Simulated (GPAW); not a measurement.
## Screening of a field by 1T-CdBr2 monolayer

Aim: the dipole that a field along the normal induces in 1T-CdBr2 monolayer.

Program: GPAW 26.7.0. Level of theory: GPAW, PAW setups; layer in a repeated cell with vacuum, relaxation of atoms and in-plane cell, in the first sound run; inputs show where later runs differ. Results are calculated unless marked as measured.

## 1. Starting point

The cell holds 3 atoms: 2 Br and 1 Cd. Its edges and angles: a = 4.070 Å, b = 4.070 Å, c = 18.169 Å, α = 90.0°, β = 90.0°, γ = 120.0°. Vacuum lies along c.

## 2. Relaxing the atoms

Forces are removed first; all later runs use this geometry.

run.py

```python
import json
import numpy as np
from ase import Atoms
from ase.filters import FrechetCellFilter
from ase.optimize import BFGS
from gpaw import GPAW, PW

slab = Atoms(
    ['Br', 'Cd', 'Br'],
    positions=[
        [2.03500, 1.17491, 8.00000],
        [0.00000, 0.00000, 9.08449],
        [-0.00000, 2.34982, 10.16897]],
    cell=[[4.07, 0.0, 0.0], [-2.035, 3.52472, 0.0], [0.0, 0.0, 18.169]],
    pbc=[True, True, True])

slab.calc = GPAW(mode=PW(600), xc='PBE', kpts={'size': (9, 9, 1), 'gamma': True},
                 occupations={'name': 'fermi-dirac', 'width': 0.05}, nbands='160%',
                 convergence={'density': 1e-05}, maxiter=200,
                 symmetry={'tolerance': 1e-3}, txt='slab.txt')
result = {}
# The in-plane cell is free; stress needs a cell that repeats along all three vectors
path = []
opt = BFGS(FrechetCellFilter(slab, mask=[1, 1, 0, 0, 0, 1]), maxstep=0.2)
opt.attach(lambda: path.append((slab.get_potential_energy(), slab.positions.tolist(), slab.get_forces().tolist())))
result['relaxed'] = bool(opt.run(fmax=0.02, steps=45))
result['path'] = path
result['cell'] = slab.cell.tolist()
print('in-plane lattice', slab.cell.cellpar().round(4)[[0, 1, 5]])
energy = slab.get_potential_energy()
fermi = slab.calc.get_fermi_level()
v = slab.calc.get_electrostatic_potential().mean((0, 1)) - fermi
n = slab.calc.get_pseudo_density().mean((0, 1))
L = slab.cell[2, 2]
z = np.arange(len(v)) * L / len(v)
low, high = slab.positions[:, 2].min(), slab.positions[:, 2].max()
below, above = np.interp([low - 5.8, high + 5.8], z, v)
slopes = [np.interp(x, z, np.gradient(v, z)) for x in (low - 5.8, high + 5.8)]
eps = np.array([[slab.calc.get_eigenvalues(k, s) for k in range(len(slab.calc.get_ibz_k_points()))]
                for s in range(slab.calc.get_number_of_spins())]) - fermi
top, bottom = eps[eps < 0].max(), eps[eps > 0].min()
dipole = slab.get_dipole_moment()[2]
print(f'energy {energy:.4f} eV, Fermi level {fermi:.4f} eV, dipole {dipole:.5f} e A')
print(f'potential 5.8 A off the faces, from the Fermi level: lower {below:.4f} eV, upper {above:.4f} eV')
print(f'slope of the potential there: lower {slopes[0]:.5f}, upper {slopes[1]:.5f} eV/A')
print(f'nearest levels on the mesh: {top:.4f} and {bottom:.4f} eV')
print('magnetic moment', round(slab.get_magnetic_moment(), 3))
result.update(energy=energy, fermi=fermi, dipole=dipole, below=below, above=above, slopes=slopes, edges=[top, bottom],
              z=z.tolist(), v=v.tolist(), n=n.tolist(), positions=slab.positions.tolist(),
              forces=slab.get_forces(apply_constraint=False).tolist(), moments=slab.get_magnetic_moments().tolist())
json.dump(result, open('result.json', 'w'))
```

On the command line:

```
$ OMP_NUM_THREADS=1 OPENBLAS_NUM_THREADS=1 python run.py
```

Log:

```text
Step          Energy          fmax
BFGS:    0       -5.384278        3.293474
BFGS:    1       -5.872694        2.519465
BFGS:    2       -6.558344        0.941300
BFGS:    3       -6.637455        0.510284
BFGS:    4       -6.657354        0.426708
BFGS:    5       -6.672358        0.517738
BFGS:    6       -6.706280        0.601978
BFGS:    7       -6.751348        0.563444
BFGS:    8       -6.793791        0.352667
BFGS:    9       -6.816014        0.114471
BFGS:   10       -6.818617        0.007007
in-plane lattice [  4.0564   4.0564 120.    ]
energy -6.8186 eV, Fermi level -3.2252 eV, dipole -0.00035 e A
potential 5.8 A off the faces, from the Fermi level: lower 6.1699 eV, upper 6.1706 eV
slope of the potential there: lower -0.00020, upper -0.00023 eV/A
nearest levels on the mesh: -1.1187 and 2.1170 eV
magnetic moment 0.0
```

Wall time 2.5 min (1 thread of AMD EPYC 9B45 (Zen 5), shared host); peak memory 0.39 GiB.

Numbers from this step:

```
dipole along the normal                    : -3.52e-4 e·Å
levels nearest the Fermi level on the mesh : -1.119, 2.117 eV from the Fermi level
```

Electrostatic potential energy of an electron (without an applied field's), less the Fermi level, planar mean against z:

z (Å), electrostatic potential energy of an electron (without an applied field's), less the Fermi level, planar mean (eV) and a bar from the least value:
```
        0       6.17 ##############################
        1       6.17 ##############################
        2       6.17 ##############################
        3       6.17 ##############################
        4       6.17 ##############################
        5       6.16 ##############################
        6       5.84 #############################
        7      -0.96 ################
        8      -3.63 ###########
        9      -9.39 
       10      -1.95 ##############
       11      -4.41 ##########
       12       5.61 #############################
       13       6.15 ##############################
       14       6.17 ##############################
       15       6.17 ##############################
       16       6.17 ##############################
       17       6.17 ##############################
       18       6.17 ##############################
```

Table of pseudo valence density, planar mean by z:

z (Å), pseudo valence density, planar mean (e/Å³) and a bar from the least value:
```
     0.00      0.000 
     0.52      0.000 
     1.04      0.000 
     1.38      0.000 
     1.90      0.000 
     2.42      0.000 
     2.94      0.000 
     3.46      0.000 
     3.81      0.000 
     4.33      0.000 
     4.85      0.000 
     5.36      0.002 
     5.88      0.013 
     6.40      0.065 ##
     6.75      0.167 ######
     7.27      0.284 ##########
     7.79      0.313 ###########
     8.31      0.308 ###########
     8.82      0.636 #######################
     9.17      0.818 ##############################
     9.69      0.338 ############
    10.21      0.325 ############
    10.73      0.273 ##########
    11.25      0.232 #########
    11.59      0.107 ####
    12.11      0.022 #
    12.63      0.004 
    13.15      0.001 
    13.67      0.000 
    14.19      0.000 
    14.54      0.000 
    15.05      0.000 
    15.57      0.000 
    16.09      0.000 
    16.61      0.000 
    16.96      0.000 
    17.48      0.000 
    18.00      0.000
```

The relaxation lowered the energy of the cell by 1.43 eV (energies extrapolated to zero smearing; the optimiser's log prints free energies). The largest force left on a free atom is 0.0054 eV/Å.

## 3. Plane waves, PBE

With the geometry fixed, the planar mean of the potential gives the vacuum level on each side.

This step: GPAW, PAW setups; slab in vacuum (GPAW 26.7.0).

The cell differs from the one that the last finished run ended in (c 18.169 → 19.138 Å).

Edit run.py of step 2 so:

```diff
@@ -3,4 +3,2 @@
 from ase import Atoms
-from ase.filters import FrechetCellFilter
-from ase.optimize import BFGS
 from gpaw import GPAW, PW
@@ -10,21 +8,14 @@
     positions=[
-        [2.03500, 1.17491, 8.00000],
-        [0.00000, 0.00000, 9.08449],
-        [-0.00000, 2.34982, 10.16897]],
-    cell=[[4.07, 0.0, 0.0], [-2.035, 3.52472, 0.0], [0.0, 0.0, 18.169]],
-    pbc=[True, True, True])
+        [2.02820, 1.17098, 8.00000],
+        [-0.00000, 0.00000, 9.56899],
+        [0.00000, 2.34196, 11.13798]],
+    cell=[[4.05639, -0.0, 0.0], [-2.0282, 3.51293, 0.0], [0.0, 0.0, 19.138]],
+    pbc=[True, True, False])
 
-slab.calc = GPAW(mode=PW(600), xc='PBE', kpts={'size': (9, 9, 1), 'gamma': True},
+slab.calc = GPAW(mode=PW(400), xc='PBE', kpts={'size': (9, 9, 1), 'gamma': True},
                  occupations={'name': 'fermi-dirac', 'width': 0.05}, nbands='160%',
                  convergence={'density': 1e-05}, maxiter=200,
+                 poissonsolver={'dipolelayer': 'xy'},
                  symmetry={'tolerance': 1e-3}, txt='slab.txt')
 result = {}
-# The in-plane cell is free; stress needs a cell that repeats along all three vectors
-path = []
-opt = BFGS(FrechetCellFilter(slab, mask=[1, 1, 0, 0, 0, 1]), maxstep=0.2)
-opt.attach(lambda: path.append((slab.get_potential_energy(), slab.positions.tolist(), slab.get_forces().tolist())))
-result['relaxed'] = bool(opt.run(fmax=0.02, steps=45))
-result['path'] = path
-result['cell'] = slab.cell.tolist()
-print('in-plane lattice', slab.cell.cellpar().round(4)[[0, 1, 5]])
 energy = slab.get_potential_energy()
```

Log:

```text
energy -6.7091 eV, Fermi level -2.5582 eV, dipole -0.00029 e A
potential 5.8 A off the faces, from the Fermi level: lower 5.3532 eV, upper 5.3561 eV
slope of the potential there: lower 0.00002, upper -0.00002 eV/A
nearest levels on the mesh: -1.9336 and 1.2979 eV
magnetic moment 0.0
```

It took 7.3 s on 1 thread; peak memory 0.21 GiB.

This step gave:

```yaml
dipole_along_the_normal: -2.86e-4 e·Å
levels_nearest_the_fermi_level_on_the_mesh: -1.934, 1.298 eV from the Fermi level
upper_work_function: 5.356 eV
lower_work_function: 5.353 eV
upper_ionisation_energy: 7.290 eV
```

The electrostatic potential energy of an electron (without an applied field's), less the Fermi level, planar mean by z:

z (Å), electrostatic potential energy of an electron (without an applied field's), less the Fermi level, planar mean (eV) and a bar from the least value:
```
      0.0        5.4 ##############################
      0.5        5.4 ##############################
      1.0        5.4 ##############################
      1.5        5.4 ##############################
      2.0        5.4 ##############################
      2.5        5.4 ##############################
      3.0        5.4 ##############################
      3.5        5.4 ##############################
      4.0        5.4 ##############################
      4.5        5.4 ##############################
      5.0        5.4 ##############################
      5.5        5.3 ##############################
      6.0        5.3 ##############################
      6.5        5.0 #############################
      7.0        3.7 ###########################
      7.5       -2.1 ################
      8.0      -10.2 
      8.5       -4.2 ############
      9.0       -3.8 ############
      9.5      -10.2 
     10.0       -5.6 #########
     10.5       -2.9 ##############
     11.0       -9.5 #
     11.5       -4.9 ##########
     12.0        2.8 #########################
     12.5        4.8 #############################
     13.0        5.2 ##############################
     13.5        5.3 ##############################
     14.0        5.4 ##############################
     14.5        5.4 ##############################
     15.0        5.4 ##############################
     15.5        5.4 ##############################
     16.0        5.4 ##############################
     16.5        5.4 ##############################
     17.0        5.4 ##############################
     17.5        5.4 ##############################
     18.0        5.4 ##############################
     18.5        5.4 ##############################
     19.0        5.4 ##############################
```

The pseudo valence density, planar mean by z:

```csv
z (Å),"pseudo valence density, planar mean (e/Å³)"
4,6.9e-6
5,1.7e-4
6,0.00405
7,0.0914
8,0.279
9,0.367
10,0.445
11,0.290
12,0.135
13,0.00615
14,2.6e-4
15,1.2e-5
```

The layer is gapped, so the Fermi level lies somewhere inside the gap, set by smearing and numerics, and these work functions are no property of the material; the band edges below the vacuum level are. The potential is flat to 1.9e-5 eV/Å where it is read, so the vacuum is wide enough.

## 4. Field on

A uniform field along the normal polarises the slab; the atoms stay fixed, so this is the electronic response alone.

Edit run.py of step 3 so:

```diff
@@ -4,2 +4,3 @@
 from gpaw import GPAW, PW
+from gpaw.external import ConstantElectricField
 
@@ -18,2 +19,3 @@
                  poissonsolver={'dipolelayer': 'xy'},
+                 external=ConstantElectricField(-0.2, [0, 0, 1]),
                  symmetry={'tolerance': 1e-3}, txt='slab.txt')
```

Log:

```text
energy -6.7163 eV, Fermi level -2.6629 eV, dipole -0.07224 e A
potential 5.8 A off the faces, from the Fermi level: lower 5.0013 eV, upper 5.9187 eV
slope of the potential there: lower 0.00003, upper -0.00001 eV/A
nearest levels on the mesh: -1.8247 and 1.3989 eV
magnetic moment 0.0
```

Wall time 18 s (1 thread); peak memory 0.3 GiB.

Numbers from this step:

| Quantity | Value |
| --- | --- |
| dipole along the normal | -0.07224 e·Å |
| levels nearest the Fermi level on the mesh | -1.825, 1.399 eV from the Fermi level |
| potential below the slab, the applied field's own ramp left out | 5.001 eV from the Fermi level |
| potential above the slab, the applied field's own ramp left out | 5.919 eV from the Fermi level |

Table of electrostatic potential energy of an electron (without an applied field's), less the Fermi level, planar mean by z:

```csv
z (Å),"electrostatic potential energy of an electron (without an applied field's), less the Fermi level, planar mean (eV)"
0.0,5.46
0.5,5.00
1.0,5.00
1.5,5.00
2.0,5.00
2.5,5.00
3.0,5.00
3.5,5.00
4.0,5.00
4.5,5.00
5.0,5.00
5.5,4.99
6.0,4.94
6.5,4.68
7.0,3.36
7.5,-2.34
8.0,-10.3
8.5,-4.29
9.0,-3.77
9.5,-10.1
10.0,-5.43
10.5,-2.62
11.0,-9.20
11.5,-4.47
12.0,3.25
12.5,5.35
13.0,5.80
13.5,5.89
14.0,5.91
14.5,5.92
15.0,5.92
15.5,5.92
16.0,5.92
16.5,5.92
17.0,5.92
17.5,5.92
18.0,5.92
18.5,5.92
19.0,5.64
```

Force by atom:

```csv
atom,x (eV/Å),y (eV/Å),z (eV/Å),size
Br1,0.0000,0.0000,0.0462,0.0462
Cd2,0.0000,0.0000,-0.0893,0.0893
Br3,0.0000,0.0000,0.0435,0.0435
```

The dipole is now -0.0722 e Å, against -2.9e-4 in the run without a field.

## 5. In a field

Edit run.py of step 4 so:

```diff
@@ -19,3 +19,3 @@
                  poissonsolver={'dipolelayer': 'xy'},
-                 external=ConstantElectricField(-0.2, [0, 0, 1]),
+                 external=ConstantElectricField(-0.1, [0, 0, 1]),
                  symmetry={'tolerance': 1e-3}, txt='slab.txt')
```

Log:

```text
energy -6.7109 eV, Fermi level -2.7013 eV, dipole -0.03611 e A
potential 5.8 A off the faces, from the Fermi level: lower 5.2686 eV, upper 5.7272 eV
slope of the potential there: lower 0.00002, upper -0.00002 eV/A
nearest levels on the mesh: -1.7894 and 1.4401 eV
magnetic moment 0.0
```

The job ended after 18 s (1 thread; peak memory 0.3 GiB).

This step gave:

```yaml
dipole_along_the_normal: -0.03611 e·Å
levels_nearest_the_fermi_level_on_the_mesh: -1.789, 1.440 eV from the Fermi level
potential_below_the_slab_the_applied_field_s_own_ramp_left_out: 5.269 eV from the Fermi level
potential_above_the_slab_the_applied_field_s_own_ramp_left_out: 5.727 eV from the Fermi level
```

Table of electrostatic potential energy of an electron (without an applied field's), less the Fermi level, planar mean by z:

z (Å), electrostatic potential energy of an electron (without an applied field's), less the Fermi level, planar mean (eV) and a bar from the least value:
```
      0.0        5.5 ##############################
      0.5        5.3 #############################
      1.0        5.3 #############################
      1.5        5.3 #############################
      2.0        5.3 #############################
      2.5        5.3 #############################
      3.0        5.3 #############################
      3.5        5.3 #############################
      4.0        5.3 #############################
      4.5        5.3 #############################
      5.0        5.3 #############################
      5.5        5.3 #############################
      6.0        5.2 #############################
      6.5        4.9 #############################
      7.0        3.6 ##########################
      7.5       -2.1 ###############
      8.0      -10.1 
      8.5       -4.2 ###########
      9.0       -3.7 ############
      9.5      -10.1 
     10.0       -5.4 #########
     10.5       -2.7 ##############
     11.0       -9.3 ##
     11.5       -4.6 ##########
     12.0        3.1 #########################
     12.5        5.2 #############################
     13.0        5.6 ##############################
     13.5        5.7 ##############################
     14.0        5.7 ##############################
     14.5        5.7 ##############################
     15.0        5.7 ##############################
     15.5        5.7 ##############################
     16.0        5.7 ##############################
     16.5        5.7 ##############################
     17.0        5.7 ##############################
     17.5        5.7 ##############################
     18.0        5.7 ##############################
     18.5        5.7 ##############################
     19.0        5.6 ##############################
```

The dipole is now -0.0361 e Å, against -2.9e-4 in the run without a field.

## 6. Field on

Edit run.py of step 5 so:

```diff
@@ -19,3 +19,3 @@
                  poissonsolver={'dipolelayer': 'xy'},
-                 external=ConstantElectricField(-0.1, [0, 0, 1]),
+                 external=ConstantElectricField(-0.05, [0, 0, 1]),
                  symmetry={'tolerance': 1e-3}, txt='slab.txt')
```

Log:

```text
energy -6.7096 eV, Fermi level -2.7137 eV, dipole -0.01806 e A
potential 5.8 A off the faces, from the Fermi level: lower 5.3955 eV, upper 5.6248 eV
slope of the potential there: lower 0.00002, upper -0.00002 eV/A
nearest levels on the mesh: -1.7778 and 1.4532 eV
magnetic moment 0.0
```

Elapsed: 18 s, on 1 thread; peak memory 0.3 GiB.

## 7. In a field

Edit run.py of step 6 so:

```diff
@@ -19,3 +19,3 @@
                  poissonsolver={'dipolelayer': 'xy'},
-                 external=ConstantElectricField(-0.05, [0, 0, 1]),
+                 external=ConstantElectricField(0.05, [0, 0, 1]),
                  symmetry={'tolerance': 1e-3}, txt='slab.txt')
```

Log:

```text
energy -6.7096 eV, Fermi level -2.7131 eV, dipole 0.01806 e A
potential 5.8 A off the faces, from the Fermi level: lower 5.6242 eV, upper 5.3949 eV
slope of the potential there: lower 0.00002, upper -0.00002 eV/A
nearest levels on the mesh: -1.7785 and 1.4525 eV
magnetic moment 0.0
```

Elapsed: 18 s, on 1 thread; peak memory 0.3 GiB.

## 8. In a field

Edit run.py of step 7 so:

```diff
@@ -19,3 +19,3 @@
                  poissonsolver={'dipolelayer': 'xy'},
-                 external=ConstantElectricField(0.05, [0, 0, 1]),
+                 external=ConstantElectricField(0.1, [0, 0, 1]),
                  symmetry={'tolerance': 1e-3}, txt='slab.txt')
```

Log:

```text
energy -6.7109 eV, Fermi level -2.7003 eV, dipole 0.03611 e A
potential 5.8 A off the faces, from the Fermi level: lower 5.7262 eV, upper 5.2676 eV
slope of the potential there: lower 0.00002, upper -0.00002 eV/A
nearest levels on the mesh: -1.7904 and 1.4391 eV
magnetic moment 0.0
```

It took 18 s on 1 thread; peak memory 0.3 GiB.

Electrostatic potential energy of an electron (without an applied field's), less the Fermi level, planar mean against z:

z (Å), electrostatic potential energy of an electron (without an applied field's), less the Fermi level, planar mean (eV) and a bar from the least value:
```
        0        5.5 ##############################
        1        5.7 ##############################
        2        5.7 ##############################
        3        5.7 ##############################
        4        5.7 ##############################
        5        5.7 ##############################
        6        5.7 ##############################
        7        4.0 ###########################
        8       -9.9 
        9       -3.6 ############
       10       -5.5 ########
       11       -9.5 #
       12        2.7 ########################
       13        5.2 #############################
       14        5.3 #############################
       15        5.3 #############################
       16        5.3 #############################
       17        5.3 #############################
       18        5.3 #############################
       19        5.4 #############################
```

The dipole is now 0.0361 e Å, against -2.9e-4 in the run without a field.

(Continued in part 2 of 2.)

[Logs are printed without paths, hosts, clocks, repeated set-up lines and the standing remarks that a program may print on its own settings, such as how far it seeks lower states.]

[Hosts, paths, dates, database ids (printed as entryN), source tags and the programs' standing remarks are cut or masked in the printed files.]
